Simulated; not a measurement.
# KCaF3 (model cell, started as cubic perovskite with Ca in the octahedra): a soft mode frozen in

Wanted: the energy along a soft mode of KCaF3 (model cell, started as cubic perovskite with Ca in the octahedra) and the structure at the end.

Program: an electronic-structure code. Level of theory: DFT LDA, scalar-relativistic, plane waves, PAW. Results are calculated unless marked as measured.

The structure was built from a prototype and need not be the compound's stable phase.

### Step 1. The starting structure

It takes space group Pm-3m (No. 221, cubic). Conventional cell: a = 4.321 Å, b = 4.321 Å, c = 4.321 Å, α = 90.00°, β = 90.00°, γ = 90.00°. Nearest to K lie 12 F at 3.06 Å. Nearest to Ca lie 6 F at 2.16 Å. Nearest to F lie 2 Ca at 2.16 Å and 4 K at 3.06 Å. Farther neighbours and most contacts between anions are not listed.

### Step 2. The dispersion

The cell comes from relaxations at this level that are not shown. Stability and thermal properties need the whole zone. Linear response on a 4×4×4 q mesh gives force constants as far as a supercell of that size would, and the tensors from the zone-centre run are typed in so that the long-range dipole term is interpolated apart.

Contents of input.yaml:

```yaml
crystal:
  lattice:
    - [4.3207109843, 0.0, 0.0]
    - [0.0, 4.3207109843, 0.0]
    - [0.0, 0.0, 4.3207109843]
  atoms:
    - { symbol: K, position: [0.0, 0.0, 0.0] }
    - { symbol: Ca, position: [0.5, 0.5, 0.5] }
    - { symbol: F, position: [0.5, 0.5, 0.0] }
    - { symbol: F, position: [0.5, 0.0, 0.5] }
    - { symbol: F, position: [0.0, 0.5, 0.5] }
kpoints:
  mp_grid: { grid: [8, 8, 8] }
hamiltonian:
  xc: lda
scf:
  occupations: { method: fixed }
output:
  eigenvalues: true
phonons:
  method: dfpt
  qmesh: [4, 4, 4]
  temperatures: { t_max: 1000, t_step: 50 }
  qpath:
    path:
      - [[0.0, 0.0, 0.0], [0.0, 0.5, 0.0], [0.5, 0.5, 0.0], [0.0, 0.0, 0.0], [0.5, 0.5, 0.5], [0.0, 0.5, 0.0]]
      - [[0.5, 0.5, 0.5], [0.5, 0.5, 0.0]]
    npoints: 10
  non_analytic_term:
    high_frequency_dielectric_tensor: [[2.1384, 0.0, 0.0], [0.0, 2.1384, 0.0], [0.0, 0.0, 2.1384]]
    born_effective_charges:
      - { species: K, tensor: [[1.1867, 0.0, 0.0], [0.0, 1.1867, 0.0], [0.0, 0.0, 1.1867]] }
      - { species: Ca, tensor: [[2.343, 0.0, 0.0], [0.0, 2.343, 0.0], [0.0, 0.0, 2.343]] }
      - { species: F, tensor: [[-0.9112, 0.0, 0.0], [0.0, -0.9112, 0.0], [0.0, 0.0, -1.7073]] }
      - { species: F, tensor: [[-0.9112, 0.0, 0.0], [0.0, -1.7073, 0.0], [0.0, 0.0, -0.9112]] }
      - { species: F, tensor: [[-1.7073, 0.0, 0.0], [0.0, -0.9112, 0.0], [0.0, 0.0, -0.9112]] }
    source: "zone-centre run at this cell"
```

On the command line:

```bash
$ dft run input.yaml --threads 4 --pin off --max-ram 14336MiB --backend cpu --events-out ev --progress --plain --runs-dir out
```

Numbers of over 12 decimals in the logs are rounded to 6 here.

The program printed:

```text
Engine: dft, aarch64-unknown-linux-gnu
Pseudopotentials: kind: paw
Pseudopotential: K, paw, valence charge 9, recommended cutoff 420 eV (normal), K.paw
Pseudopotential: Ca, paw, valence charge 10, recommended cutoff 420 eV (normal), Ca.paw
Pseudopotential: F, paw, valence charge 7, recommended cutoff 420 eV (normal), F.paw
Functional definition: SPW92
  exchange = slater_x
  correlation = pw_c
Crystal: 5 atoms, lattice volume = 80.661 Å³
Basis set: ecut = 420 eV, 1575 PW (Γ), exchange–correlation on 60×60×60 points (8 copies of the dense FFT grid, shifted against one another)
Bands: 25, of which v1, the nominal top of the filled ones, is band 20 counted from 1 (19 counted from 0)
Symmetry: 48 space group operations
k-points: 35 of 512
Non-local potential: K, projectors of the file, l = 0: 3, l = 1: 2, l = 2: 2
Non-local potential: Ca, projectors of the file, l = 0: 3, l = 1: 2, l = 2: 2
Non-local potential: F, projectors of the file, l = 0: 2, l = 1: 2, l = 2: 1
PAW form: soft (Blöchl's): semilocal exchange-correlation on the pseudo side does not see the compensation charge
PAW frozen core: K, regenerated for the run's functional, and the local potential with it (the file was generated under x = pbe(κ = 0.804, μ = 0.219515), c = pbe(β = 0.066725))
PAW frozen core: Ca, regenerated for the run's functional, and the local potential with it (the file was generated under x = pbe(κ = 0.804, μ = 0.219515), c = pbe(β = 0.066725))
PAW frozen core: F, regenerated for the run's functional, and the local potential with it (the file was generated under x = pbe(κ = 0.804, μ = 0.219515), c = pbe(β = 0.066725))
PAW one-centre angular grid: K, 110 points (default); XC on 64 Gauss nodes
PAW one-centre angular grid: Ca, 110 points (default); XC on 64 Gauss nodes
PAW one-centre angular grid: F, 110 points (default); XC on 64 Gauss nodes
Initial density: superposition of atomic densities (neutral atoms: chi_scale 0, normalization atom), corrected by the library's trained network
Initial wavefunctions: pseudopotential atomic-orbital guess
Functional: x = slater, c = lda
SCF iter   1: F=—  HF=-5659.179344 eV  |F-HF|=—  |Δ(HF+E_count)|=         —  Δρ=1.76e-2  dr2=1.82e-1  ethr=1.77e-3  ⟨swp⟩=4.9  Hψ=3515  notcnv=0  defer=71
preconditioner: auto → Resta (q_TF=auto, 2.427 Å⁻¹)  ε∞=3.0  [insulator: Δε(μ)=6.017 eV  Ē_g=18.187 eV  n_scr=18 (ndim 8)  ℏωp=25.5 eV  f_vac=0.081  ε∞_Penn≈3.0]
SCF iter   2: F=—  HF=-5659.130656 eV  |F-HF|=—  |Δ(HF+E_count)|=   4.87e-2  Δρ=5.79e-3  dr2=9.38e-3  ethr=4.55e-4  ⟨swp⟩=2.1  Hψ=1670  notcnv=0  defer=80
SCF iter   3: F=—  HF=-5659.127930 eV  |F-HF|=—  |Δ(HF+E_count)|=   2.73e-3  Δρ=2.15e-3  dr2=2.10e-3  ethr=2.35e-5  ⟨swp⟩=2.1  Hψ=1338  notcnv=0  defer=97
SCF iter   4: F=—  HF=-5659.127330 eV  |F-HF|=—  |Δ(HF+E_count)|=   5.99e-4  Δρ=3.80e-4  dr2=8.17e-5  ethr=5.26e-6  ⟨swp⟩=3.1  Hψ=1526  notcnv=0  defer=99
SCF iter   5: F=—  HF=-5659.127320 eV  |F-HF|=—  |Δ(HF+E_count)|=   1.06e-5  Δρ=4.12e-5  dr2=1.34e-6  ethr=2.04e-7  ⟨swp⟩=2.0  Hψ=1518  notcnv=0  defer=80
SCF iter   6: F=—  HF=-5659.127319 eV  |F-HF|=—  |Δ(HF+E_count)|=   8.58e-7  Δρ=4.61e-6  dr2=2.55e-8  ethr=3.35e-9  ⟨swp⟩=2.2  Hψ=1398  notcnv=0  defer=48
SCF iter   7: F=—  HF=-5659.127319 eV  |F-HF|=—  |Δ(HF+E_count)|=   2.07e-9  Δρ=1.01e-6  dr2=1.51e-9  ethr=6.37e-11  ⟨swp⟩=2.9  Hψ=1608  notcnv=0  defer=48
SCF iter   8: F=—  HF=-5659.127319 eV  |F-HF|=—  |Δ(HF+E_count)|=  1.82e-10  Δρ=3.25e-7  dr2=5.63e-11  ethr=3.77e-12  ⟨swp⟩=2.0  Hψ=1242  notcnv=0  defer=48
SCF iter   9: F=-5659.127319 eV  HF=-5659.127319 eV  |F-HF|=0.00e0  |Δ(HF+E_count)|=  3.64e-12  Δρ=3.32e-8  dr2=6.85e-13  ethr=1.00e-12  ⟨swp⟩=11.6  Hψ=5821  notcnv=0
SCF 1 converged in 9 iterations: F = -5659.127319 eV  dr2 = 6.85e-13
  greatest PAW one-centre occupation: 0.996 electrons in one spin orbital (limit 2), on the Ca atom at site 1 (counted from 0), in its partial waves of l = 0
NSCF: frozen V_eff on 35 k-points
NSCF: frozen V_eff on 125 k-points
DFPT response loops at q = (0, 0, 0) (fractional): preconditioner auto → none (the input reference at scf.mixing.eps_inf says where Resta's filter doesn't serve); β = 0.50; Broyden in place of MSR1
NSCF: frozen V_eff on 400 k-points
DFPT response loops at q = (0, 0, 0.25) (fractional): mixed as the last ones told, above
NSCF: frozen V_eff on 250 k-points
DFPT response loops at q = (0, 0, -0.5) (fractional): preconditioner auto → Resta (q_TF=auto, 2.427 Å⁻¹)  ε∞=3.1 (no band partly filled); β = 1.00, the filter's whole step (`scf.mixing.beta` (0.50) is not read by the response loops at its default; to damp them type it under 1.00, their step now; it binds the ground state too); Broyden in place of MSR1
NSCF: frozen V_eff on 640 k-points
DFPT response loops at q = (0, 0.25, 0.25) (fractional): preconditioner auto → none (the input reference at scf.mixing.eps_inf says where Resta's filter doesn't serve); β = 0.50; Broyden in place of MSR1
NSCF: frozen V_eff on 400 k-points
DFPT response loops at q = (0, 0.25, -0.5) (fractional): mixed as the last ones told, above
NSCF: frozen V_eff on 250 k-points
DFPT response loops at q = (0, -0.5, -0.5) (fractional): mixed as the last ones told, above
NSCF: frozen V_eff on 1024 k-points
DFPT response loops at q = (0.25, 0.25, 0.25) (fractional): mixed as the last ones told, above
NSCF: frozen V_eff on 640 k-points
DFPT response loops at q = (0.25, 0.25, -0.5) (fractional): mixed as the last ones told, above
NSCF: frozen V_eff on 400 k-points
DFPT response loops at q = (0.25, -0.5, -0.5) (fractional): mixed as the last ones told, above
NSCF: frozen V_eff on 250 k-points
DFPT response loops at q = (-0.5, -0.5, -0.5) (fractional): mixed as the last ones told, above
SCF converged after 9 iterations
Free energy (F): -5659.127319 eV
Harris-Foulkes:  -5659.127319 eV  (|F-HF|=0.00e0)
Internal energy: -5659.127319 eV  (E = F + TS)
E sigma→0 (E₀):  -5659.127319 eV
Fermi energy:    1.544479 eV
--- Per-component energies (eV) ---
  E_band       = -338.338126
  E_kinetic    = 1151.599570
  E_local      = -3106.111503  (includes V_loc(G=0)·N_el)
  E_nonlocal   = 309.725861
  E_hartree    = 1122.011109
  E_xc         = -504.815399
  E_vxc        = -639.907548  (∫ρ·V_xc dr)
  E_paw        = -2121.684986  (= ΣΔE_a)
  E_vpaw       = -297.672764  (= ΣTr[D̂ρ^β])
  E_aug_tail   = 0.006043  (compensation charges beyond the density's cutoff)
  E_ewald      = -2510.738434
  E_core_change = 0.880421  (= ΣΔE_core)
  E_smearing   = -0.000000  (= −TS)
  E_closure    = -0.000000  (closes the sum)
  Σ components = -5659.127319   (vs F -5659.127319, Δ=0.00e0)
--- Band table (eV; the first three rows and the last of 35) ---
  k-point 0: bands = [... 16 lower, 1.0821, 1.4414, 1.4414, 1.4414, 7.8552, 10.5977, 10.5977, 10.5977, ... 1 higher]
  k-point 1: bands = [... 16 lower, 1.0569, 1.2526, 1.4280, 1.4280, 8.0789, 10.6541, 10.7237, 10.7237, ... 1 higher]
  k-point 2: bands = [... 16 lower, 0.9689, 0.9977, 1.4003, 1.4003, 8.6751, 10.8053, 11.0047, 11.0535, ... 1 higher]
  k-point 34: bands = [... 16 lower, 0.0520, 1.5445, 1.5445, 1.5445, 11.4399, 11.4399, 11.4399, 12.1453, ... 1 higher]
--- Phonons (Γ-DFPT): 4 representative perturbations + reference (Σ response iterations 12) ---
  ASR residual: 1.290e-5 → 0.000e0 eV/Å²; symmetrization residual: 3.597e-6 eV/Å²
  ASR residual per site (eV/Å²): 1.11e-5 1.29e-5 6.21e-6 6.21e-6 6.21e-6
  Γ frequencies (cm⁻¹): -65.61 -65.61 -65.61 -14.95 -14.95 -14.95 0.00 0.00 0.00 173.75 173.75 173.75 471.51 471.51 471.51
--- Phonons (arbitrary-q DFPT): 10 irreducible q on the 4×4×4 mesh ---
  q = [0.0000, 0.0000, 0.0000] (star 1, of the zone-centre solve; hermiticity 6.27e-7, symmetrization 5.91e-13): -65.61 -65.61 -65.61 -14.95 -14.95 -14.95 -0.00 -0.00 0.00 173.75 173.75 173.75 471.51 471.51 471.51
  q = [0.0000, 0.0000, 0.2500] (star 6, 9 solved perturbations in 1560 linear systems a pass and spin channel, the states on 200 of 512 k-point pairs; hermiticity 7.35e-7, symmetrization 1.26e-13): -59.33 -59.33 -18.70 -18.70 36.36 64.12 64.12 92.84 139.47 163.41 163.41 274.80 471.33 471.33 532.46
  q = [0.0000, 0.0000, -0.5000] (star 3, 9 solved perturbations in 975 linear systems a pass and spin channel, the states on 125 of 512 k-point pairs; hermiticity 4.32e-7, symmetrization 1.98e-13): -50.14 -50.14 -28.18 -28.18 53.21 102.21 102.21 112.69 145.22 145.22 148.80 366.33 471.15 471.15 487.63
  q = [0.0000, 0.2500, 0.2500] (star 12, 9 solved perturbations in 2460 linear systems a pass and spin channel, the states on 320 of 512 k-point pairs; hermiticity 6.12e-7, symmetrization 2.90e-14): -78.21 -59.83 -49.86 25.13 58.35 59.42 99.89 112.70 154.10 154.26 251.52 271.00 457.18 471.15 536.12
  q = [0.0000, 0.2500, -0.5000] (star 12, 15 solved perturbations on 200 of 512 k-point pairs; hermiticity 4.30e-7, symmetrization 1.06e-14): -88.43 -55.42 -45.47 -33.26 49.84 94.93 114.27 122.27 138.00 176.94 249.26 353.13 444.48 470.97 513.91
  q = [0.0000, -0.5000, -0.5000] (star 3, 9 solved perturbations in 975 linear systems a pass and spin channel, the states on 125 of 512 k-point pairs; hermiticity 4.87e-7, symmetrization 4.11e-14): -111.33 -71.15 -71.15 30.04 83.53 83.53 125.60 129.42 129.42 197.73 340.02 340.02 428.07 470.79 507.92
  q = [0.2500, 0.2500, 0.2500] (star 8, 4 solved perturbations in 1376 linear systems a pass and spin channel, the states on 512 of 512 k-point pairs; hermiticity 3.91e-7, symmetrization 6.67e-14): -79.54 -72.15 -72.15 -30.73 -30.73 57.89 141.40 141.40 160.77 244.20 244.20 267.64 456.92 456.92 541.06
  q = [0.2500, 0.2500, -0.5000] (star 12, 9 solved perturbations in 2460 linear systems a pass and spin channel, the states on 320 of 512 k-point pairs; hermiticity 3.61e-7, symmetrization 1.19e-13): -92.07 -83.05 -66.46 -47.40 -35.25 42.78 148.70 165.46 180.34 234.80 249.11 343.32 440.07 456.66 528.04
  q = [0.2500, -0.5000, -0.5000] (star 6, 9 solved perturbations in 1560 linear systems a pass and spin channel, the states on 200 of 512 k-point pairs; hermiticity 3.12e-7, symmetrization 2.82e-13): -111.98 -88.01 -88.01 -39.69 -39.69 -25.89 172.37 172.37 195.54 233.63 333.24 333.24 427.93 449.16 524.22
  q = [-0.5000, -0.5000, -0.5000] (star 1, 4 solved perturbations in 350 linear systems a pass and spin channel, the states on 125 of 512 k-point pairs; hermiticity 1.03e-7, symmetrization 1.68e-13): -112.62 -112.62 -112.62 -49.13 -49.13 -49.13 193.81 193.81 193.81 325.95 325.95 325.95 427.79 427.79 523.08
  sum rule: each row above includes the acoustic sum rule's correction from the zone centre's row sums; it moved no ω² by more than (0.30 cm⁻¹)²
  mesh force constants: q→R imaginary residual 7.55e-19; ASR residual 1.290e-5 → 0.000e0 eV/Å²; symmetrization residual 1.066e-14 eV/Å²
  interpolated dispersion: 63 rows × 15 modes
  density of states and harmonic sums: on the 16×16×16 q-mesh, interpolated from the force constants of a 4×4×4 supercell (with the dipole–dipole term of supplied tensors)
  largest difference from the sums on the solved wave vectors: F 9.69e-2 eV, S 1.21e-4 and C_V 2.38e-5 eV/K
  zero-point energy: 0.167737 eV/cell   skipped modes (ω ≤ 0): 686, of them read as no rigid motion or as one in doubt: 683 (4.098e0 modes/cell left out, lowest -112.62 cm⁻¹)   left out of the sums: 2.73e-1 of the cell's modes: C_V's classical limit lies that fraction below 3 k_B per atom; for a crystal, a wire or a layer, F and S can be off by more, and a phonons.interpolated_qmesh denser along its periods is the remedy for the sampling
```

Run time: 12 min. Hardware: 4 threads of Arm Neoverse V1, shared host; peak memory 2.4 GiB; 46 min of CPU time.

The column dr2 measures how far the density is from self-consistency, as an energy; F and HF (Harris–Foulkes) agree once it is small.

Numbers from this step:

```yaml
gap_on_the_k_mesh: 6.311 eV
volume_per_atom: 16.13 Å³
sum_rule_residual_before_enforcement: 1.29e-5 eV/Å²
lowest_frequency_on_the_path: -112.6 cm⁻¹
point_group: m-3m
highest_frequency_on_the_path_or_at_a_solved_wavevector: 555.6 cm⁻¹
highest_optical_mode_at_the_zone_centre_no_lo_to_term: 471.5 cm⁻¹
lowest_optical_zone_centre_mode: -65.61 cm⁻¹
lowest_mode_on_the_q_mesh_acoustic_modes_at_gamma_apart: -112.6 cm⁻¹
```

Frequencies (cm⁻¹) solved at each irreducible wavevector; negative means imaginary. Frequencies by wavevector, by row:

```csv
q in reciprocal lattice units,star,mode 1,mode 2,mode 3,mode 4,mode 13,mode 14,mode 15
0 0 0,1,-65.6,-65.6,-65.6,-14.9,471.5,471.5,471.5
0 0 0.25,6,-59.3,-59.3,-18.7,-18.7,471.3,471.3,532.5
0 0 -0.5,3,-50.1,-50.1,-28.2,-28.2,471.1,471.1,487.6
0 0.25 0.25,12,-78.2,-59.8,-49.9,25.1,457.2,471.1,536.1
0 0.25 -0.5,12,-88.4,-55.4,-45.5,-33.3,444.5,471,513.9
0 -0.5 -0.5,3,-111.3,-71.2,-71.2,30,428.1,470.8,507.9
0.25 0.25 0.25,8,-79.5,-72.2,-72.2,-30.7,456.9,456.9,541.1
0.25 0.25 -0.5,12,-92.1,-83,-66.5,-47.4,440.1,456.7,528
0.25 -0.5 -0.5,6,-112,-88,-88,-39.7,427.9,449.2,524.2
-0.5 -0.5 -0.5,1,-112.6,-112.6,-112.6,-49.1,427.8,427.8,523.1
```

Interpolated from a 4×4×4 q mesh, with the LO-TO term (at Γ the limit along the path; where Γ stands inside the path, tables give the limit on arrival). Phonon branches along the path, in cm⁻¹:

```csv
point,branch 1,branch 2,branch 3,branch 4,branch 12,branch 13,branch 14,branch 15
Γ,-66,-66,-15,-15,212,472,472,556
halfway,-59,-59,-19,-19,275,471,471,532
X,-50,-50,-28,-28,366,471,471,488
halfway,-88,-55,-46,-33,353,444,471,514
M,-111,-71,-71,30,340,428,471,508
halfway,-78,-60,-50,25,271,457,471,536
Γ,-66,-66,-15,-15,212,472,472,556
halfway,-80,-72,-72,-31,268,457,457,541
R,-113,-113,-113,-49,326,428,428,523
halfway,-92,-83,-66,-47,343,440,457,528
X,-50,-50,-28,-28,366,471,471,488
jump to R,-113,-113,-113,-49,326,428,428,523
halfway,-112,-88,-88,-40,333,428,449,524
M,-111,-71,-71,30,340,428,471,508
```

Symmetry leaves 10 wavevectors to solve. The lowest mode among them, the acoustic zeros apart, lies at q = (-0.5, -0.5, -0.5) and is imaginary, 112.6i cm⁻¹, so the energy falls along it.

### Step 3. The mode frozen in, largest atomic shift 0 Å

The mode followed lies at q = (-0.5, -0.5, -0.5) with frequency 112.6i cm⁻¹ and is 3-fold degenerate, the softest among the wavevectors solved. At small amplitude the distorted cell has space group no. 140 by a symmetry search on the positions. The undistorted cell that holds it gives the zero of energy on the same k mesh.

System of this step: KCaF3 (model cell, started as cubic perovskite with Ca in the octahedra). The structure is cubic, space group Pm-3m (No. 221). The conventional cell has a = 4.321 Å, b = 4.321 Å, c = 4.321 Å, α = 90.00°, β = 90.00°, γ = 90.00°. K has 12 F at 3.06 Å nearest. Nearest to Ca lie 6 F at 2.16 Å. F has 2 Ca at 2.16 Å and 4 K at 3.06 Å nearest. Farther neighbours and most contacts between anions are not listed.

Contents of input.yaml:

```yaml
crystal:
  lattice:
    - [4.3207109843, 4.3207109843, 0.0]
    - [4.3207109843, 0.0, 4.3207109843]
    - [4.3207109843, 0.0, -4.3207109843]
  atoms:
    - { symbol: K, position: [0.0, 0.0, 0.0] }
    - { symbol: K, position: [0.0, 0.5, 0.5] }
    - { symbol: Ca, position: [0.5, 0.25, 0.75] }
    - { symbol: Ca, position: [0.5, 0.75, 0.25] }
    - { symbol: F, position: [0.5, 0.5, 0.5] }
    - { symbol: F, position: [0.5, 0.0, 0.0] }
    - { symbol: F, position: [0.0, 0.0, 0.5] }
    - { symbol: F, position: [0.0, 0.5, 0.0] }
    - { symbol: F, position: [0.5, 0.0, 0.5] }
    - { symbol: F, position: [0.5, 0.5, 0.0] }
kpoints:
  mp_grid: { grid: [6, 6, 6] }
hamiltonian:
  xc: lda
scf:
  occupations: { method: gaussian, width: 0.02 }
output:
  forces: true
  stress: true
  eigenvalues: true
```

The program printed:

```text
[...]
Crystal: 10 atoms, lattice volume = 161.323 Å³
Basis set: ecut = 420 eV, 3143 PW (Γ)
Bands: 50, of which v1, the nominal top of the filled ones, is band 40 counted from 1 (39 counted from 0)
Symmetry: 96 space group operations
[...]
k-points: 16 of 216
[...]
k-point 0: bands = [... 36 lower, 1.4414, 1.5445, 1.5445, 1.5445, 7.8552, 10.5978, 10.5978, 10.5978, ... 5 higher]
  k-point 1: bands = [... 36 lower, 1.3669, 1.4886, 1.4886, 1.5121, 8.1516, 10.7052, 10.7052, 10.7891, ... 5 higher]
  k-point 2: bands = [... 36 lower, 1.2255, 1.3539, 1.3539, 1.4245, 8.9243, 10.8920, 10.9849, 10.9849, ... 5 higher]
  k-point 15: bands = [... 36 lower, 1.2031, 1.2451, 1.3268, 1.4497, 10.2784, 10.8479, 10.9655, 11.1593, ... 5 higher]
[key lines of the parts left out:]
SCF converged after 7 iterations
Free energy (F): -11318.254412 eV
Fermi energy:    4.699889 eV
P = ⅓ Tr σ = -0.0068 GPa (-0.068 kbar)
```

Elapsed: 3.1 s, on 4 threads; peak memory 0.51 GiB; 11 s of CPU time.

Numbers from this step:

```
pressure                         : -0.006801 GPa
energy from the undistorted cell : 0 meV/atom
```

At this level the gap is 6.31 eV on the k-mesh of the self-consistent run, which can miss the band edges.

### Step 4. The mode frozen in, largest atomic shift 0.6 Å

The atoms are moved along the unstable eigenvector, the largest shift by 0.6 Å, with the cell fixed.

input.yaml, as its differences from that of step 3:

```diff
@@ -10,8 +10,8 @@
     - { symbol: Ca, position: [0.5, 0.75, 0.25] }
-    - { symbol: F, position: [0.5, 0.5, 0.5] }
-    - { symbol: F, position: [0.5, 0.0, 0.0] }
+    - { symbol: F, position: [0.5, 0.5694330172, 0.5694330172] }
+    - { symbol: F, position: [0.5, -0.0694330172, -0.0694330172] }
     - { symbol: F, position: [0.0, 0.0, 0.5] }
     - { symbol: F, position: [0.0, 0.5, 0.0] }
-    - { symbol: F, position: [0.5, 0.0, 0.5] }
-    - { symbol: F, position: [0.5, 0.5, 0.0] }
+    - { symbol: F, position: [0.5, 0.0694330172, 0.4305669828] }
+    - { symbol: F, position: [0.5, 0.4305669828, 0.0694330172] }
 kpoints:
```

The program printed:

```text
[...]
Crystal: 10 atoms, lattice volume = 161.323 Å³
Basis set: ecut = 420 eV, 3143 PW (Γ)
Bands: 50, of which v1, the nominal top of the filled ones, is band 40 counted from 1 (39 counted from 0)
Symmetry: 16 space group operations
[...]
k-points: 30 of 216
[...]
k-point 0: bands = [... 36 lower, 1.3690, 1.3690, 1.4282, 1.4282, 7.9139, 10.3795, 10.3795, 10.4237, ... 5 higher]
  k-point 1: bands = [... 36 lower, 1.3316, 1.3352, 1.3550, 1.4091, 8.2080, 10.4512, 10.4943, 10.5105, ... 5 higher]
  k-point 2: bands = [... 36 lower, 1.2388, 1.2689, 1.3688, 1.3878, 8.9721, 10.6301, 10.6836, 10.7248, ... 5 higher]
  k-point 29: bands = [... 36 lower, 1.0592, 1.3027, 1.4222, 1.4222, 9.8164, 10.6854, 10.6854, 10.7424, ... 5 higher]
[key lines of the parts left out:]
SCF converged after 8 iterations
Free energy (F): -11318.500356 eV
Fermi energy:    4.671080 eV
P = ⅓ Tr σ = -2.1395 GPa (-21.395 kbar)
```

Elapsed: 4 s, on 4 threads; peak memory 0.56 GiB; 15 s of CPU time.

Numbers from this step:

```yaml
pressure: -2.140 GPa
gap_on_the_k_mesh: 6.486 eV
energy_from_the_undistorted_cell: -24.59 meV/atom
```

The energy, extrapolated to zero smearing, is -24.59 meV/atom against the undistorted cell.

The run ends at a pressure of -2.14 GPa, with forces up to 0.091 eV/Å.

(Continued in part 2 of 3.)

[Logs are printed without paths, hosts, clocks, repeated set-up lines and the standing remarks that a program may print on its own settings, such as how far it seeks lower states.]

[Hosts, paths, dates, database ids (printed as entryN), source tags and the programs' standing remarks are cut or masked in the printed files.]
